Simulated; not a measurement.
**GaN/AlN superlattices of n and n bilayers along [0001]: modes against thickness**

Aim: how do the zone-centre modes of GaN/AlN superlattices of n and n bilayers along [0001] change with n?

Calculated with an electronic-structure code; DFT LDA, scalar-relativistic, plane waves, PAW; PAW set soft_1.

The structure was built from a prototype and need not be the compound's stable phase.

## Step 1: The starting structure

Symmetry: P3m1, No. 156, trigonal system. Conventional cell: a = 3.150 Å, b = 3.150 Å, c = 5.085 Å, α = 90.00°, β = 90.00°, γ = 120.00°. Nearest to Ga lie 4 N at 1.92 Å. Nearest to N lie 3 Al at 1.92 Å and 1 Ga at 1.92 Å. Nearest to Al lie 4 N at 1.92 Å. Nearest to N lie 3 Ga at 1.92 Å and 1 Al at 1.92 Å. Farther neighbours and most contacts between anions are not listed.

## Step 2: First relaxation: n = 1

Cell and atoms are relaxed together, until forces and stress fall under their thresholds.

The cell for n = 1 and its atoms are relaxed.

Contents of input.yaml:

```yaml
crystal:
  lattice:
    - [3.15, 0.0, 0.0]
    - [-1.575, 2.72798, 0.0]
    - [0.0, 0.0, 5.085]
  atoms:
    - { symbol: Ga, position: [0.333333, 0.666667, 0.0] }
    - { symbol: "N", position: [0.333333, 0.666667, 0.378] }
    - { symbol: Al, position: [0.666667, 0.333333, 0.5] }
    - { symbol: "N", position: [0.666667, 0.333333, 0.878] }
kpoints:
  mp_grid: { grid: [9, 9, 6] }
hamiltonian:
  xc: lda
  pseudopotentials: { kind: paw, paw: { folder: soft_1 }, xc_functional: pbe }
scf:
  occupations: { method: gaussian, width: 0.02 }
output:
  forces: true
  stress: true
  eigenvalues: true
relax:
  adjacent_minimum: "off"
  f_tol: 0.004
  max_steps: 80
  cell: { stress_tol: 0.04 }
```

Started as:

```bash
$ dft run input.yaml --threads 8 --pin off --max-ram 20480MiB --backend cpu --events-out ev --progress --plain --runs-dir out
```

Numbers of over 12 decimals in the logs are rounded to 6 here.

Log:

```text
[...]
cell:  # Å, volume = 42.5688 Å³
    - [3.119009, -1.1469099162030783e-18, -1.8862786941133026e-18]
    - [-1.559504, 2.701141, 9.431393470566544e-19]
    - [-3.0449927613028003e-18, 0, 5.052748]
  atoms:
    - { symbol: Ga, position: [0.333333, 0.666667, 0.000913963] }
    - { symbol: N, position: [0.333333, 0.666667, 0.385218] }
    - { symbol: Al, position: [0.666667, 0.333333, 0.498608] }
    - { symbol: N, position: [0.666667, 0.333333, 0.871260] }
[key lines of the parts left out:]
SCF converged after 8 iterations
Free energy (F): -4971.925275 eV
Fermi energy:    10.084996 eV
P = ⅓ Tr σ = 0.0015 GPa (0.015 kbar)
```

It took 6.6 s on 8 threads of Arm Neoverse V2, shared host; peak memory 0.44 GiB.

Relaxation path:

```
step  energy less that of the first step (eV)  largest force component (eV/Å)  pressure (GPa)  volume (Å³)
   1                                   0.0000                          0.9375           -4.89        43.70
   2                                  -0.0420                          0.3962           -2.40        43.10
   3                                  -0.0523                          0.0550            0.08        42.57
   4                                  -0.0524                          0.0248            0.00        42.59
   5                                  -0.0524                          0.0019            0.01        42.59
   6                                  -0.0524                          0.0013           -0.01        42.59
  7*                                  -0.0501                          0.0010           -0.10        42.59
   8                                  -0.0501                          0.0004            0.00        42.57
  9*                                  -0.0501                          0.0005            0.00        42.57
```

Relaxation steps marked * repeat the geometry before them on a plane-wave basis chosen anew for their cell, so energy and pressure can jump there.

The run keeps the 6 symmetry operations that it works with, so distortions that break them were not tested.

```
conventional cell, symmetrised  before  after  change
                         a (Å)   3.150  3.119  -1.0 %
                         b (Å)   3.150  3.119  -1.0 %
                         c (Å)   5.085  5.053  -0.6 %
              volume (Å³/atom)   10.92  10.64  -2.6 %
```

The atoms that moved most (Å, as changes of fractional coordinates times the final cell):

```
atom     dx     dy      dz  length
  N2  0.000  0.000   0.036   0.036
  N4  0.000  0.000  -0.034   0.034
 Al3  0.000  0.000  -0.007   0.007
```

Final coordinates:

```cif
data_structure
_symmetry_space_group_name_H-M 'P 1'
_symmetry_Int_Tables_number 1
_cell_length_a 3.1190
_cell_length_b 3.1190
_cell_length_c 5.0527
_cell_angle_alpha 90.000
_cell_angle_beta 90.000
_cell_angle_gamma 120.000
_cell_volume 42.57
loop_
_atom_site_label
_atom_site_type_symbol
_atom_site_fract_x
_atom_site_fract_y
_atom_site_fract_z
_atom_site_occupancy
Ga1 Ga 0.33333 0.66667 0.00091 1
N2 N 0.33333 0.66667 0.38522 1
Al3 Al 0.66667 0.33333 0.49861 1
N4 N 0.66667 0.33333 0.87126 1
```

Numbers from this step:

```
pressure          : 0.001464 GPa
gap on the k-mesh : 3.090 eV
volume per atom   : 10.64 Å³
```

The relaxation ends at 10.64 Å³/atom.

The cell shrank by 2.6 % in volume. First to last step the energy falls by 0.050 eV, across changes of basis; the largest move, 0.036 Å, is that of N2.

## Step 3: A member of the series: n = 1

The relaxation for n = 1 is finished with tight tolerances.

input.yaml, the sections that differ from step 2:

```yaml
crystal:
  lattice:
    - [3.1190086489, 0.0, 0.0]
    - [-1.5595043245, 2.7011407246, 0.0]
    - [0.0, 0.0, 5.0527483055]
  atoms:
    - { symbol: Ga, position: [0.3333333333, 0.6666666667, 0.0009139633] }
    - { symbol: "N", position: [0.3333333333, 0.6666666667, 0.3852178764] }
    - { symbol: Al, position: [0.6666666667, 0.3333333333, 0.4986078111] }
    - { symbol: "N", position: [0.6666666667, 0.3333333333, 0.8712603493] }
scf:
  occupations: { method: fixed }
relax:
  adjacent_minimum: "off"
  f_tol: 0.001
  max_steps: 60
  cell: { stress_tol: 0.01 }
# kpoints, hamiltonian, output: as in step 2
```

Log:

```text
[...]
Crystal: 4 atoms, lattice volume = 42.569 Å³
Basis set: ecut = 420 eV, 833 PW (Γ)
Bands: 17, of which v1, the nominal top of the filled ones, is band 13 counted from 1 (12 counted from 0)
Symmetry: 6 space group operations
[...]
k-points: 62 of 486 (time reversal used)
[...]
--- Relaxed structure (1 steps of the walk, 1 accepted, 1 SCFs on fresh bases) ---
[...]
cell:  # Å, volume = 42.5688 Å³
    - [3.119009, 2.8867582944577536e-11, 0.0]
    - [-1.559504, 2.701141, 0.0]
    - [0.0, 0.0, 5.0527483055]
  atoms:
    - { symbol: Ga, position: [0.333333, 0.666667, 0.000913963] }
    - { symbol: N, position: [0.333333, 0.666667, 0.385218] }
    - { symbol: Al, position: [0.666667, 0.333333, 0.498608] }
    - { symbol: N, position: [0.666667, 0.333333, 0.871260] }
[key lines of the parts left out:]
SCF converged after 6 iterations
Free energy (F): -4971.925275 eV
Fermi energy:    8.539904 eV
P = ⅓ Tr σ = 0.0015 GPa (0.015 kbar)
```

Elapsed: 1.5 s, on 8 threads; peak memory 0.42 GiB; 10 s of CPU time.

Little changed from the start: no atom moved by 0.005 Å and no cell edge by 0.1 %.

The largest force component left is 0.45 meV/Å.

## Step 4: Zone-centre modes of the member: n = 1

The zone-centre modes follow for n = 1, with the response to a field.

Changes to input.yaml since step 3:

```diff
@@ -18,9 +18,6 @@
 output:
-  forces: true
-  stress: true
   eigenvalues: true
-relax:
-  adjacent_minimum: "off"
-  f_tol: 0.001
-  max_steps: 60
-  cell: { stress_tol: 0.01 }
+phonons:
+  method: dfpt
+  dielectric: true
+  rigid_motions: translations
```

Log:

```text
[...]
Crystal: 4 atoms, lattice volume = 42.569 Å³
Basis set: ecut = 420 eV, 833 PW (Γ), exchange–correlation on 48×48×72 points (8 copies of the dense FFT grid, shifted against one another)
Bands: 17, of which v1, the nominal top of the filled ones, is band 13 counted from 1 (12 counted from 0)
Symmetry: 6 space group operations
k-points: 140 of 486 (irreducible under 2 space group operations, time reversal used)
[...]
SCF iter   1: F=—  HF=-4974.026945 eV  |F-HF|=—  |Δ(HF+E_count)|=         —  Δρ=1.24e-1  dr2=6.43e0  ethr=3.10e-3  ⟨swp⟩=4.2  Hψ=9927  notcnv=0  defer=126
[...]
SCF iter  11: F=-4971.925276 eV  HF=-4971.925276 eV  |F-HF|=9.09e-12  |Δ(HF+E_count)|=  1.49e-10  Δρ=2.16e-7  dr2=1.61e-11  ethr=1.00e-12  ⟨swp⟩=6.1  Hψ=13089  notcnv=0
SCF 1 converged in 11 iterations: F = -4971.925276 eV  dr2 = 1.61e-11
[...]
NSCF: frozen V_eff on 4 k-points
DFPT response loops at Γ: preconditioner auto → Resta (q_TF=auto, 2.513 Å⁻¹)  ε∞=4.4 (no band partly filled); β = 1.00, the filter's whole step (`scf.mixing.beta` (0.50) is not read by the response loops at its default; to damp them type it under 1.00, their step now; it binds the ground state too); Broyden in place of MSR1
── the response to a field inside a basis, on 10×10×6 k-points: an SCF that follows is theirs, and a resumed run solves both again ──
Bands: 14, of which v1, the nominal top of the filled ones, is band 13 counted from 1 (12 counted from 0)
k-points: 165 of 600 (irreducible under 2 space group operations, time reversal used)
[...]
Eigensolver: Dense (165 Hₖ)
SCF iter   1: F=—  HF=-4971.927159 eV  |F-HF|=—  |Δ(HF+E_count)|=         —  Δρ=4.08e-4  dr2=1.21e-5  ethr=1.00e-1
[...]
SCF iter   4: F=-4971.927158 eV  HF=-4971.927158 eV  |F-HF|=9.18e-9  |Δ(HF+E_count)|=   1.03e-6  Δρ=9.26e-6  dr2=1.97e-8  ethr=9.37e-9
SCF 1 converged in 4 iterations: F = -4971.927158 eV  dr2 = 1.97e-8
[...]
SCF converged after 11 iterations
Free energy (F): -4971.925276 eV
[...]
Internal energy: -4971.925276 eV  (E = F + TS)
E sigma→0 (E₀):  -4971.925276 eV
Fermi energy:    8.539901 eV
[...]
--- Band table (eV; the first three rows and the last of 140) ---
  k-point 0: bands = [... 9 lower, 7.4044, 8.4266, 8.5399, 8.5399, 11.6300, 14.1814, 18.3073, 19.0832]
  k-point 1: bands = [... 9 lower, 7.4472, 7.7784, 8.4938, 8.4938, 12.1575, 14.2505, 18.1303, 19.0561]
  k-point 2: bands = [... 9 lower, 7.5472, 7.5472, 8.3874, 8.3874, 13.0750, 14.3635, 17.7578, 18.6397]
  k-point 139: bands = [... 9 lower, 5.6018, 5.7089, 6.9065, 7.1406, 14.4099, 14.8263, 16.9613, 17.4874]
--- Phonons (Γ-DFPT): 8 representative perturbations + reference, on 140 of 486 k-points (Σ response iterations 25) ---
  k mesh reduced under 2 symmetry operations, with k and −k counted as one. Each operation leaves every solved perturbation unchanged. A smaller set is not considered because the run solves the response to a homogeneous field
  ASR residual: 2.032e-4 → 0.000e0 eV/Å²; symmetrization residual: 5.259e-6 eV/Å²
  ASR residual per site (eV/Å²): 2.03e-4 1.43e-4 9.28e-6 1.35e-4
  Γ frequencies (cm⁻¹): 0.00 0.00 0.00 185.11 185.11 424.58 577.94 577.94 605.37 653.80 653.80 715.83
  ε∞ (high-frequency dielectric tensor):
        4.969366     0.000000     0.000000
        0.000000     4.969366    -0.000000
        0.000000    -0.000000     5.132406
  ε⁰ (static dielectric tensor: ions relaxed, cell fixed):
        8.825320     0.000000     0.000000
        0.000000     8.825320    -0.000000
        0.000000    -0.000000     9.937220
  ε⁰ − ε∞ (ionic part):
        3.855954     0.000000     0.000000
        0.000000     3.855954    -0.000000
        0.000000    -0.000000     4.804814
  softest optical mode at Γ: 185.11 cm⁻¹; the repairs (sum rule, projections) moved no ω² at Γ by more than (2.00 cm⁻¹)²
  Born effective charges Z* (e; rows j = field, columns β = displacement):
    site 0:
         2.59161    0.00000    0.00000
         0.00000    2.59161   -0.00000
         0.00000   -0.00000    2.56251
    site 1:
        -2.46563   -0.00000   -0.00000
        -0.00000   -2.46563    0.00000
        -0.00000    0.00000   -2.72115
    site 2:
         2.51044    0.00000    0.00000
         0.00000    2.51044   -0.00000
         0.00000   -0.00000    2.82359
    site 3:
        -2.63643   -0.00000   -0.00000
        -0.00000   -2.63643    0.00000
        -0.00000    0.00000   -2.66496
  Z* charge neutrality: 1.968e-3 e pre-enforcement
  solved inside a basis spanned on kpoints, on 10×10×6 k-points, its susceptibility summed on 16×16×10: ε∞ is read to err by 1.4e-2, Z* by 1.5e-2 e (field_mesh: kpoints solves on kpoints); Z* is corrected for what the basis lacks
  optical modes at Γ without the LO–TO term, one row a degenerate level:
      ω (cm⁻¹)  modes    IR ((D/Å)²/amu)
        185.11      2             0.0312
        424.58      1             2.4545
        577.94      2            26.0600
        605.37      1            29.4631
        653.80      2            32.0547
        715.83      1             0.9660
  optical modes at Γ + LO–TO along q̂ = [1.0000, 0.0000, 0.0000]:
      ω (cm⁻¹)  modes    IR ((D/Å)²/amu)
        185.11      1             0.0156
        185.34      1             0.0046
        424.58      1             2.4545
        577.94      1            13.0300
        605.37      1            29.4631
        607.41      1             0.6404
        653.80      1            16.0273
        715.83      1             0.9660
        827.99      1            28.4280
  optical modes at Γ + LO–TO along q̂ = [0.0000, 1.0000, 0.0000]:
      ω (cm⁻¹)  modes    IR ((D/Å)²/amu)
        185.11      1             0.0156
        185.34      1             0.0046
        424.58      1             2.4545
        577.94      1            13.0300
        605.37      1            29.4631
        607.41      1             0.6404
        653.80      1            16.0273
        715.83      1             0.9660
        827.99      1            28.4280
  optical modes at Γ + LO–TO along q̂ = [0.0000, 0.0000, 1.0000]:
      ω (cm⁻¹)  modes    IR ((D/Å)²/amu)
        185.11      2             0.0312
        435.09      1             0.3382
        577.94      2            26.0600
        653.80      2            32.0547
        710.13      1             0.6471
        828.60      1            31.8984
```

Run time: 30 s. Hardware: 8 threads; peak memory 1 GiB.

Reading the cycles: dr2 is the Hartree energy of the density residual (eV), the measure of convergence; HF is the Harris–Foulkes estimate of the energy, which meets the free energy F at convergence.

This step gave:

```yaml
sum_rule_residual_before_enforcement: 2.03e-4 eV/Å²
miss_of_the_charge_sum_rule: 0.001968 e
estimated_error_of_the_dielectric_tensor: 0.01410
estimated_error_of_the_born_charges: 0.01462 e
point_group: 3m
mean_high_frequency_dielectric_constant: 5.024
largest_born_charge_third_of_the_trace: -2.646 e
mean_static_dielectric_constant: 9.196
top_of_the_zone_centre_spectrum_with_the_field: 828.6 cm⁻¹
highest_mode_at_the_zone_centre_of_this_cell_no_lo_to_term: 715.8 cm⁻¹
lowest_mode_at_the_zone_centre_of_this_cell_translations_apart: 185.1 cm⁻¹
```

Without the LO-TO term. Patterns of degenerate modes are one choice out of their space. Modes at Γ, with each element's share of the kinetic energy:

```
mode  frequency (cm⁻¹)  symmetry  Ga %  N %  Al %
   1               0.0  acoustic    56   22    22
   2               0.0  acoustic    56   22    22
   3               0.0  acoustic    56   22    22
   4             185.1         E    30   24    46
   5             185.1         E    30   24    46
   6             424.6        A1    43   20    37
   7             577.9         E    14   86     0
   8             577.9         E    14   86     0
   9             605.4        A1     1   60    40
  10             653.8         E     0   68    32
  11             653.8         E     0   68    32
  12             715.8        A1     0   98     2
```

Displacements in mode 5 (185.1 cm⁻¹), the largest set to 1:
```
Ga1 -0.06 -0.51  0.00
N2   0.12  0.94  0.00
Al3  0.13  1.00  0.00
N4  -0.04 -0.35  0.00
```

Displacements in mode 12 (715.8 cm⁻¹), the largest set to 1:
```
Ga1  0.00  0.00  0.00
N2   0.00  0.00 -0.75
Al3  0.00  0.00 -0.13
N4   0.00  0.00  1.00
```

Levels of the cell without the LO-TO term. Infrared lines, with heights relative to the strongest:

```
position (cm⁻¹)  label  relative intensity
            185      E                 0.1
            425     A1                 7.7
            578      E                  81
            605     A1                  92
            654      E                 100
            716     A1                 3.0
```

Without the field, and with the three translations set apart, the lowest mode of the cell is real, 185 cm⁻¹, and the highest lies at 715.8 cm⁻¹.

(Continued in part 2 of 2.)

[Logs are printed without paths, hosts, clocks, repeated set-up lines and the standing remarks that a program may print on its own settings, such as how far it seeks lower states.]

[Hosts, paths, dates, database ids (printed as entryN), source tags and the programs' standing remarks are cut or masked in the printed files.]
